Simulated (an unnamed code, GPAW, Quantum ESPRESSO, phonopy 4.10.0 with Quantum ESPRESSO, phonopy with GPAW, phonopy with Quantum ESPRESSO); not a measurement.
**SrLiBr3 (Pm-3m): modes at Γ in several programs**

Is this structure of SrLiBr3 (Pm-3m) stable at the zone centre, and do the programs agree?

Calculated with Quantum ESPRESSO 7.5; DFT LDA, scalar-relativistic, plane waves, JTH PAW pseudopotentials (first level).

The structure was built from a prototype and need not be the compound's stable phase.

## (1) Set-up

It takes space group Pm-3m (No. 221, cubic). The conventional cell has a = 6.154 Å, b = 6.154 Å, c = 6.154 Å, α = 90.00°, β = 90.00°, γ = 90.00°. Nearest to Li lie 12 Br at 4.35 Å. Sr has 6 Br at 3.08 Å nearest. Nearest to Br lie 2 Sr at 3.08 Å. Farther neighbours and most contacts between anions are not listed.

## (2) A probe with smearing

A cheap run with smearing and empty bands tells whether the crystal has a gap, which sets the smearing width and the k meshes later on.

This step: DFT LDA, scalar-relativistic, plane waves, PAW; PAW set soft_1 (unnamed code).

input.yaml

```yaml
crystal:
  lattice:
    - [6.1544, 0.0, 0.0]
    - [0.0, 6.1544, 0.0]
    - [0.0, 0.0, 6.1544]
  atoms:
    - { symbol: Li, position: [0.0, 0.0, 0.0] }
    - { symbol: Sr, position: [0.5, 0.5, 0.5] }
    - { symbol: Br, position: [0.5, 0.5, 0.0] }
    - { symbol: Br, position: [0.5, 0.0, 0.5] }
    - { symbol: Br, position: [0.0, 0.5, 0.5] }
kpoints:
  mp_grid: { grid: [4, 4, 4] }
hamiltonian:
  xc: lda
  pseudopotentials: { kind: paw, paw: { folder: soft_1 }, xc_functional: pbe }
scf:
  occupations: { method: gaussian, width: 0.1 }
output:
  forces: true
  stress: true
  eigenvalues: true
```

On the command line:

```
$ dft run input.yaml --threads 4 --pin off --max-ram 9216MiB --backend cpu --events-out ev --progress --plain --runs-dir out
```

Numbers of over 12 decimals in the logs are rounded to 6 here.

Log:

```text
Engine: dft, aarch64-unknown-linux-gnu
Pseudopotentials: kind: paw
Pseudopotential: Li, paw, valence charge 3, recommended cutoff 420 eV (normal), soft_1/Li.paw
Pseudopotential: Sr, paw, valence charge 10, recommended cutoff 420 eV (normal), soft_1/Sr.paw
Pseudopotential: Br, paw, valence charge 7, recommended cutoff 420 eV (normal), soft_1/Br.paw
Functional definition: SPW92
  exchange = slater_x
  correlation = pw_c
Crystal: 5 atoms, lattice volume = 233.108 Å³
Basis set: ecut = 420 eV, 4553 PW (Γ)
Bands: 22, of which v1, the nominal top of the filled ones, is band 17 counted from 1 (16 counted from 0)
Symmetry: 48 space group operations
Space group: Pm-3m (ITA 221), of the structure as read, at distance tolerance 6.2e-5 Å
k-points: 10 of 64
Non-local potential: Li, projectors of the file, l = 0: 3, l = 1: 2, l = 2: 1
Non-local potential: Sr, projectors of the file, l = 0: 3, l = 1: 2, l = 2: 2
[...]
Σ components = -11734.687470   (vs F -11734.687470, Δ=0.00e0)
--- Forces (eV/Å), atoms counted from 1 ---
  atom   1  Li    -0.00000000     0.00000000     0.00000000
  atom   2  Sr    -0.00000000     0.00000000    -0.00000000
  atom   3  Br     0.00000000    -0.00000000     0.00000000
  atom   4  Br     0.00000000    -0.00000000    -0.00000000
  atom   5  Br     0.00000000    -0.00000000    -0.00000000
  max |Σ_I F_I| component: 4.47e-30 eV/Å
--- Stress (GPa, compression-positive) ---
       -2.721282       0.000000       0.000000
        0.000000      -2.721282       0.000000
        0.000000       0.000000      -2.721282
  P = ⅓ Tr σ = -2.7213 GPa (-27.213 kbar)
--- Band table (eV; the first three rows and the last of 10) ---
  k-point 0: bands = [... 13 lower, -0.9799, -0.8683, -0.8683, -0.8683, 2.1810, 4.4971, 4.4971, 4.4971]
  k-point 1: bands = [... 13 lower, -1.0824, -1.0188, -0.8975, -0.8975, 2.6103, 4.5417, 4.6464, 4.8267]
  k-point 2: bands = [... 13 lower, -1.2386, -1.0566, -0.9008, -0.9008, 3.3533, 3.7615, 4.5890, 5.0621]
  k-point 9: bands = [... 13 lower, -1.8230, -0.5962, -0.5962, -0.5962, 3.0881, 5.4835, 5.4835, 5.4835]
[key lines of the parts left out:]
SCF converged after 9 iterations
Free energy (F): -11734.687470 eV
Fermi energy:    0.795983 eV
```

It took 1.2 s on 4 threads of Arm Neoverse V1, shared host; peak memory 0.46 GiB; 4.2 s of CPU time.

Worked out from the results:

```yaml
pressure: -2.721 GPa
gap_on_the_k_mesh: 2.777 eV
volume_per_atom: 46.62 Å³
```

A gap of 2.8 eV opens on this mesh, so the crystal is taken as an insulator; the start stands at -2.7 GPa.

## (3) Relaxing the cell, Quantum ESPRESSO LDA

A level has its own equilibrium cell, which is sought here; levels that aren't relaxed below take the first one's cell. Plane waves with JTH PAW potentials: the basis doesn't move with the atoms and converges with the cutoff.

This step: DFT LDA, scalar-relativistic, plane waves, JTH PAW pseudopotentials (Quantum ESPRESSO 7.5).

relax.py

```python
import os
import numpy as np
from ase.io import read, write
from ase.calculators.espresso import Espresso, EspressoProfile
from ase.constraints import FixSymmetry
from ase.optimize import BFGS
from ase.filters import FrechetCellFilter

def calculator(label):
    return Espresso(profile=EspressoProfile(command='mpirun -n 4 pw.x -nk 4', pseudo_dir=os.path.abspath('pseudo')), directory=label,
                    pseudopotentials={'Li': 'Li.upf', 'Sr': 'Sr.upf', 'Br': 'Br.upf'}, kpts=(4, 4, 4),
                    input_data=dict(ecutwfc=68.0, ecutrho=340.0, occupations='smearing', smearing='gaussian', degauss=0.002, conv_thr=1e-10,
                                    mixing_beta=0.7, electron_maxstep=200, tprnfor=True, tstress=True, disk_io='none'))

atoms = read('POSCAR')
atoms.set_constraint(FixSymmetry(atoms, symprec=1e-3))
atoms.calc = calculator('relax')
opt = BFGS(FrechetCellFilter(atoms), trajectory='relax.traj')
if not opt.run(fmax=0.002, steps=80):
    raise RuntimeError('relaxation not converged')
print('cell', atoms.cell.cellpar().round(4), 'volume per atom', round(atoms.get_volume() / len(atoms), 4))
```

POSCAR

```
Li Sr Br
 1.0000000000000000
     6.1543999999999999    0.0000000000000000    0.0000000000000000
     0.0000000000000000    6.1543999999999999    0.0000000000000000
     0.0000000000000000    0.0000000000000000    6.1543999999999999
 Li  Sr  Br 
   1   1   3
Direct
  0.0000000000000000  0.0000000000000000  0.0000000000000000
  0.5000000000000000  0.5000000000000000  0.5000000000000000
  0.5000000000000000  0.5000000000000000  0.0000000000000000
  0.5000000000000000  0.0000000000000000  0.5000000000000000
  0.0000000000000000  0.5000000000000000  0.5000000000000000
```

On the command line:

```
$ python relax.py
```

Log:

```text
[clock times left out]
Step          Energy          fmax
BFGS:    0   -11717.080264        0.795934
BFGS:    1   -11717.107048        0.775642
BFGS:    2   -11717.449746        0.342496
BFGS:    3   -11717.507295        0.118589
BFGS:    4   -11717.513805        0.011351
BFGS:    5   -11717.513863        0.000351
cell [ 5.7586  5.7586  5.7586 90.     90.     90.    ] volume per atom 38.1921
```

The steps of the relaxation:

| step | energy less that of the first step (eV) | volume (Å³) |
| --- | --- | --- |
| 1 | 0.0000 | 233.11 |
| 2 | -0.0268 | 231.52 |
| 3 | -0.3695 | 205.34 |
| 4 | -0.4270 | 186.75 |
| 5 | -0.4335 | 191.37 |
| 6 | -0.4336 | 190.96 |

| conventional cell, symmetrised | before | after | change |
| --- | --- | --- | --- |
| a (Å) | 6.154 | 5.759 | -6.4 % |
| b (Å) | 6.154 | 5.759 | -6.4 % |
| c (Å) | 6.154 | 5.759 | -6.4 % |
| volume (Å³/atom) | 46.62 | 38.19 | -18.1 % |

The relaxed structure:

```xyz
5
Lattice="5.7586 0.0000 0.0000 0.0000 5.7586 0.0000 0.0000 0.0000 5.7586" Properties=species:S:1:pos:R:3 pbc="T T T"
Li    0.0000    0.0000    0.0000
Sr    2.8793    2.8793    2.8793
Br    2.8793    2.8793    0.0000
Br    2.8793    0.0000    2.8793
Br    0.0000    2.8793    2.8793
```

Numbers from this step:

| Property | Result |
| --- | --- |
| volume per atom | 38.19 Å³ |

The cutoff is raised for this step, since the stress converges more slowly than the forces and a low one would shrink the cell.

## (4) Forces on displaced atoms, Quantum ESPRESSO LDA (own cell)

At the zone centre all cells move alike, so single atoms of the unit cell are moved, by 0.02 Å along the few directions that symmetry leaves unlike.

forces.py

```python
import os
import numpy as np
from ase.io import read, write
from ase.calculators.espresso import Espresso, EspressoProfile
from glob import glob

def calculator(label):
    return Espresso(profile=EspressoProfile(command='mpirun -n 4 pw.x -nk 4', pseudo_dir=os.path.abspath('pseudo')), directory=label,
                    pseudopotentials={'Li': 'Li.upf', 'Sr': 'Sr.upf', 'Br': 'Br.upf'}, kpts=(4, 4, 4),
                    input_data=dict(ecutwfc=50.0, ecutrho=250.0, occupations='smearing', smearing='gaussian', degauss=0.002, conv_thr=1e-10,
                                    mixing_beta=0.7, electron_maxstep=200, tprnfor=True, tstress=False, disk_io='none'))

forces = []
for name in sorted(glob('POSCAR-*')):
    atoms = read(name, format='vasp')
    atoms.calc = calculator(name.replace('POSCAR', 'disp'))
    forces.append(atoms.get_forces())
    print(name, 'energy', round(atoms.get_potential_energy(), 6), 'eV  largest force', round(float(abs(forces[-1]).max()), 5), 'eV/A', flush=True)
np.save('forces.npy', np.array(forces))
```

POSCAR

```
Li Sr Br
 1.0000000000000000
     5.7585669999999967    0.0000000000000000    0.0000000000000000
     0.0000000000000000    5.7585669999999967    0.0000000000000000
     0.0000000000000000    0.0000000000000000    5.7585669999999967
 Li  Sr  Br 
   1   1   3
Direct
  0.0000000000000000  0.0000000000000000  0.0000000000000000
  0.5000000000000000  0.5000000000000000  0.5000000000000000
  0.5000000000000000  0.5000000000000000  0.0000000000000000
  0.5000000000000000  0.0000000000000000  0.5000000000000000
  0.0000000000000000  0.5000000000000000  0.5000000000000000
```

displace.py

```python
import phonopy
from phonopy.interface.calculator import read_crystal_structure, write_supercells_with_displacements

cell, info = read_crystal_structure('POSCAR', interface_mode='vasp')
ph = phonopy.Phonopy(cell, supercell_matrix=[1, 1, 1], primitive_matrix='P')
ph.generate_displacements(distance=0.02)
write_supercells_with_displacements('vasp', ph.supercell, ph.supercells_with_displacements)
ph.save('phonopy_disp.yaml')
print(len(ph.supercells_with_displacements), 'displaced supercells of', len(ph.supercell), 'atoms')
```

On the command line:

```
$ python displace.py
$ python forces.py
```

Log:

```text
POSCAR-001 energy -11717.509143 eV  largest force 0.01256 eV/A
POSCAR-002 energy -11717.507881 eV  largest force 0.11939 eV/A
POSCAR-003 energy -11717.50834 eV  largest force 0.09936 eV/A
```

The largest force components lie between 0.013 and 0.12 eV/Å. The forces are taken at 50 Ry, well under the cutoff of the relaxation, so they carry a larger basis error.

## (5) From forces to phonons, Quantum ESPRESSO LDA (own cell)

Forces over shifts give the constants, symmetry fills in the rest, and the drift of the forces is removed so that the acoustic modes vanish at Γ.

phonons.py

```python
import numpy as np
import phonopy

ph = phonopy.load('phonopy_disp.yaml', produce_fc=False, is_nac=False)
f = np.load('forces.npy')
ph.forces = f - f.mean(axis=1, keepdims=True)
ph.produce_force_constants()
ph.symmetrize_force_constants()
ph.run_qpoints([[0, 0, 0]])
print('THz', np.round(ph.qpoints.frequencies[0], 3))
ph.set_irreps([0, 0, 0], degeneracy_tolerance=0.05)
ph.show_irreps()
```

On the command line:

```
$ python phonons.py
```

Log:

```text
THz [-4.86  -4.86  -4.86  -1.095 -1.095 -1.095 -0.    -0.     0.     1.466
  1.466  1.466  6.038  6.038  6.038]

-------------------------------
  Irreducible representations
-------------------------------
q-point: [0. 0. 0.]
Point group: m-3m
Point group at q-point: m-3m

Original rotation matrices:

     1         2         3         4         5         6
 --------  --------  --------  --------  --------  --------
  1  0  0  -1  0  0   0 -1  0   0  1  0  -1  0  0   1  0  0
  0  1  0   0 -1  0   1  0  0  -1  0  0   0 -1  0   0  1  0
  0  0  1   0  0 -1   0  0  1   0  0 -1   0  0  1   0  0 -1

     7         8         9        10        11        12
 --------  --------  --------  --------  --------  --------
  0  1  0   0 -1  0   1  0  0  -1  0  0   0 -1  0   0  1  0
 -1  0  0   1  0  0   0 -1  0   0  1  0  -1  0  0   1  0  0
  0  0  1   0  0 -1   0  0 -1   0  0  1   0  0 -1   0  0  1

    13        14        15        16        17        18
 --------  --------  --------  --------  --------  --------
 -1  0  0   1  0  0   0  1  0   0 -1  0   0  0  1   0  0 -1
  0  1  0   0 -1  0   1  0  0  -1  0  0   1  0  0  -1  0  0
  0  0 -1   0  0  1   0  0 -1   0  0  1   0  1  0   0 -1  0

    19        20        21        22        23        24
 --------  --------  --------  --------  --------  --------
  0  0  1   0  0 -1   0  0  1   0  0 -1   0  0  1   0  0 -1
  0 -1  0   0  1  0  -1  0  0   1  0  0   0  1  0   0 -1  0
  1  0  0  -1  0  0   0 -1  0   0  1  0  -1  0  0   1  0  0

    25        26        27        28        29        30
 --------  --------  --------  --------  --------  --------
  0  0 -1   0  0  1   0  0 -1   0  0  1   0  0 -1   0  0  1
  1  0  0  -1  0  0   0 -1  0   0  1  0  -1  0  0   1  0  0
  0 -1  0   0  1  0  -1  0  0   1  0  0   0  1  0   0 -1  0

    31        32        33        34        35        36
 --------  --------  --------  --------  --------  --------
  0  0 -1   0  0  1   0  1  0   0 -1  0   1  0  0  -1  0  0
[...]
37        38        39        40        41        42
 --------  --------  --------  --------  --------  --------
[...]
43        44        45        46        47        48
 --------  --------  --------  --------  --------  --------
[...]
Transformation matrix:

 1.000  0.000  0.000
 0.000  1.000  0.000
 0.000  0.000  1.000

Rotation matrices after transformation matrix:

     E         i        C4        S4       C4^2       sgh
 --------  --------  --------  --------  --------  --------
[...]
C4        S4       C4^2       sgh       C2        sgd
 --------  --------  --------  --------  --------  --------
[...]
C4^2       sgh       C2        sgd       C3        S6
 --------  --------  --------  --------  --------  --------
[...]
C2        sgd       C3        S6        C4        S4
 --------  --------  --------  --------  --------  --------
[...]
C3        S6        C2        sgd       C3        S6
 --------  --------  --------  --------  --------  --------
[...]
C4        S4        C3        S6        C4        S4
 --------  --------  --------  --------  --------  --------
[...]
0  1  0   0 -1  0   0  0  1   0  0 -1   0  0  1   0  0 -1
  1  0  0  -1  0  0   1  0  0  -1  0  0   0 -1  0   0  1  0

    C3        S6        C2        sgd       C3        S6
 --------  --------  --------  --------  --------  --------
  0 -1  0   0  1  0  -1  0  0   1  0  0   0 -1  0   0  1  0
  0  0  1   0  0 -1   0  0  1   0  0 -1   0  0 -1   0  0  1
 -1  0  0   1  0  0   0  1  0   0 -1  0   1  0  0  -1  0  0

    C2        sgd       C3        S6        C4        S4
 --------  --------  --------  --------  --------  --------
 -1  0  0   1  0  0   0  1  0   0 -1  0   1  0  0  -1  0  0
  0  0 -1   0  0  1   0  0 -1   0  0  1   0  0 -1   0  0  1
  0 -1  0   0  1  0  -1  0  0   1  0  0   0  1  0   0 -1  0

Character table:

  1 (  -4.860): T1u
    ( 3,   0.0) ( 3, 180.0) ( 1,   0.0) ( 1, 180.0) ( 1, 180.0) ( 1,   0.0)
    ( 1,   0.0) ( 1, 180.0) ( 1, 180.0) ( 1,   0.0) ( 1, 180.0) ( 1,   0.0)
    ( 1, 180.0) ( 1,   0.0) ( 1, 180.0) ( 1,   0.0) ( 0,   0.0) ( 0,   0.0)
    ( 1, 180.0) ( 1,   0.0) ( 0,   0.0) ( 0,   0.0) ( 1,   0.0) ( 1, 180.0)
    ( 0,   0.0) ( 0,   0.0) ( 1, 180.0) ( 1,   0.0) ( 0,   0.0) ( 0,   0.0)
    ( 1,   0.0) ( 1, 180.0) ( 0,   0.0) ( 0,   0.0) ( 1,   0.0) ( 1, 180.0)
    ( 0,   0.0) ( 0,   0.0) ( 1, 180.0) ( 1,   0.0) ( 0,   0.0) ( 0,   0.0)
    ( 1, 180.0) ( 1,   0.0) ( 0,   0.0) ( 0,   0.0) ( 1,   0.0) ( 1, 180.0)

  4 (  -1.095): T2u
    ( 3,   0.0) ( 3, 180.0) ( 1, 180.0) ( 1,   0.0) ( 1, 180.0) ( 1,   0.0)
    ( 1, 180.0) ( 1,   0.0) ( 1, 180.0) ( 1,   0.0) ( 1,   0.0) ( 1, 180.0)
    ( 1, 180.0) ( 1,   0.0) ( 1,   0.0) ( 1, 180.0) ( 0,   0.0) ( 0,   0.0)
    ( 1,   0.0) ( 1, 180.0) ( 0,   0.0) ( 0,   0.0) ( 1, 180.0) ( 1,   0.0)
    ( 0,   0.0) ( 0,   0.0) ( 1,   0.0) ( 1, 180.0) ( 0,   0.0) ( 0,   0.0)
    ( 1, 180.0) ( 1,   0.0) ( 0,   0.0) ( 0,   0.0) ( 1, 180.0) ( 1,   0.0)
    ( 0,   0.0) ( 0,   0.0) ( 1,   0.0) ( 1, 180.0) ( 0,   0.0) ( 0,   0.0)
    ( 1,   0.0) ( 1, 180.0) ( 0,   0.0) ( 0,   0.0) ( 1, 180.0) ( 1,   0.0)

  7 (  -0.000): T1u
[...]
10 (   1.466): T1u
[...]
13 (   6.038): T1u
    ( 3,   0.0) ( 3, 180.0) ( 1,   0.0) ( 1, 180.0) ( 1, 180.0) ( 1,   0.0)
    ( 1,   0.0) ( 1, 180.0) ( 1, 180.0) ( 1,   0.0) ( 1, 180.0) ( 1,   0.0)
    ( 1, 180.0) ( 1,   0.0) ( 1, 180.0) ( 1,   0.0) ( 0,   0.0) ( 0,   0.0)
    ( 1, 180.0) ( 1,   0.0) ( 0,   0.0) ( 0,   0.0) ( 1,   0.0) ( 1, 180.0)
    ( 0,   0.0) ( 0,   0.0) ( 1, 180.0) ( 1,   0.0) ( 0,   0.0) ( 0,   0.0)
    ( 1,   0.0) ( 1, 180.0) ( 0,   0.0) ( 0,   0.0) ( 1,   0.0) ( 1, 180.0)
    ( 0,   0.0) ( 0,   0.0) ( 1, 180.0) ( 1,   0.0) ( 0,   0.0) ( 0,   0.0)
    ( 1, 180.0) ( 1,   0.0) ( 0,   0.0) ( 0,   0.0) ( 1,   0.0) ( 1, 180.0)
```

Worked out from the results:

* highest optical zone-centre mode (no LO-TO term): 201.4 cm⁻¹
* lowest optical zone-centre mode: -162.1 cm⁻¹

No LO-TO term; unit eigenvectors of the mass-weighted matrix. Modes at Γ, with each element's share of the kinetic energy (negative means imaginary):

| mode | frequency (cm⁻¹) | symmetry | Li % | Sr % | Br % |
| --- | --- | --- | --- | --- | --- |
| 1 | -162.1 | T1u | 94 | 0 | 6 |
| 2 | -162.1 | T1u | 94 | 0 | 6 |
| 3 | -162.1 | T1u | 94 | 0 | 6 |
| 4 | -36.5 | T2u | 0 | 0 | 100 |
| 5 | -36.5 | T2u | 0 | 0 | 100 |
| 6 | -36.5 | T2u | 0 | 0 | 100 |
| 7 | 0.0 | T1u | 2 | 26 | 72 |
| 8 | 0.0 | T1u | 2 | 26 | 72 |
| 9 | 0.0 | T1u | 2 | 26 | 72 |
| 10 | 48.9 | T1u | 4 | 32 | 64 |
| 11 | 48.9 | T1u | 4 | 32 | 64 |
| 12 | 48.9 | T1u | 4 | 32 | 64 |
| 13 | 201.4 | T1u | 0 | 42 | 58 |
| 14 | 201.4 | T1u | 0 | 42 | 58 |
| 15 | 201.4 | T1u | 0 | 42 | 58 |

Displacements in mode 3 (-162.1 cm⁻¹), the largest set to 1:
```
Li1  0.00  0.23  1.00
Sr2  0.00  0.00  0.01
Br3  0.00 -0.01  0.01
Br4  0.00  0.00 -0.05
Br5  0.00 -0.01 -0.05
```

Displacements in mode 13 (201.4 cm⁻¹), the largest set to 1:
```
Li1 -0.04  0.00  0.00
Sr2 -0.81  0.00  0.00
Br3 -0.05  0.00  0.00
Br4 -0.05  0.00  0.00
Br5  1.00  0.00  0.00
```

The lowest optical mode at Γ is imaginary, 162i cm⁻¹.

## (6) Forces on displaced atoms, GPAW LDA

Plane waves don't move with the atoms and converge with the cutoff; the PAW setups add fixed atomic parts.

This step: DFT LDA, scalar-relativistic, plane waves, GPAW PAW setups (GPAW 26.7.0).

forces.py

```python
import os
import numpy as np
from ase.io import read, write
from gpaw import GPAW, PW, FermiDirac
from glob import glob
from ase.parallel import parprint, world

def calculator(label):
    return GPAW(mode=PW(650), xc='LDA', kpts={'size': (4, 4, 4), 'gamma': True}, occupations=FermiDirac(0.01),
                convergence={'forces': 1e-4, 'density': 1e-7}, maxiter=200, txt=label + '.txt')

forces = []
for name in sorted(glob('POSCAR-*')):
    atoms = read(name, format='vasp')
    atoms.calc = calculator(name.replace('POSCAR', 'disp'))
    forces.append(atoms.get_forces())
    parprint(name, 'energy', round(atoms.get_potential_energy(), 6), 'eV  largest force', round(float(abs(forces[-1]).max()), 5), 'eV/A', flush=True)
if world.rank == 0:
    np.save('forces.npy', np.array(forces))
```

POSCAR is that of step 4.

displace.py is that of step 4.

On the command line:

```
$ python displace.py
$ mpirun -n 4 gpaw python forces.py
```

Log:

```text
POSCAR-001 energy -17.919408 eV  largest force 0.01255 eV/A
POSCAR-002 energy -17.918105 eV  largest force 0.1239 eV/A
POSCAR-003 energy -17.918584 eV  largest force 0.10257 eV/A
```

Worked out from the results:

```
net force left over, by displaced cell : 0, 0, 0 eV/Å
```

The largest force components lie between 0.013 and 0.12 eV/Å.

(Part 1 of 2 ends here.)

[Host names and launcher messages were left out of these logs when they were recorded.]

[Logs are printed without paths, hosts, clocks, repeated set-up lines and the standing remarks that a program may print on its own settings, such as how far it seeks lower states.]

[Hosts, paths, dates, database ids (printed as entryN), source tags and the programs' standing remarks are cut or masked in the printed files.]
